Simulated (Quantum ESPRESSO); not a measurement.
# Voltage at the next charge: 1T-TiS2, 2 layers, AB stacking against an electrode

Method. Quantum ESPRESSO 7.5, PBE, GBRV ultrasoft; ESM with bc3, a metal electrode 7.42 Å above the top atoms; cell area 9.803 Å²; ions fixed. V is the potential energy of an electron at the electrode over the slab's Fermi level, divided by e, so that it equals the work function at zero charge; positive charge removes electrons.

```
charge (e a cell)  V (V)
                0  5.832
           0.0151  7.656
           0.0302  9.494
```

**Question.** What is V at a charge of 0.0604 e, and what capacitance do the rows imply?

**Worked estimate.** The last two rows give dV/dq = (9.494 − 7.656)/(0.0302 − 0.0151) = 121.7 V/e, so C = 1602/(9.803 × 121.7) = 1.34 µF/cm², an effective gap of 8.854/1.34 = 6.59 Å. At constant C, V = 9.494 + 121.7 × 0.0302 = 13.17 V.

**The withheld run.** V = 13.204 V; the estimate misses by −0.03 V, 0.9 % of the step. Over the three intervals C goes 1.35, 1.34 and 1.33 µF/cm².

Caveats: Vacuum fills the gap; a dielectric or electrolyte would change C. The slab is thin.

Wall times in the study that this comes from, which may hold more runs than are used here (Quantum ESPRESSO's pw.x, SCF, PBE, TiS2, 6 atoms, k-mesh 24×24×1, cutoff 40 Ry): 4 runs, 3.5 to 4.7 min each, on 4 MPI ranks of Arm Neoverse V2, shared host.

[Logs are printed without paths, hosts, clocks, repeated set-up lines and the standing remarks that a program may print on its own settings, such as how far it seeks lower states.]
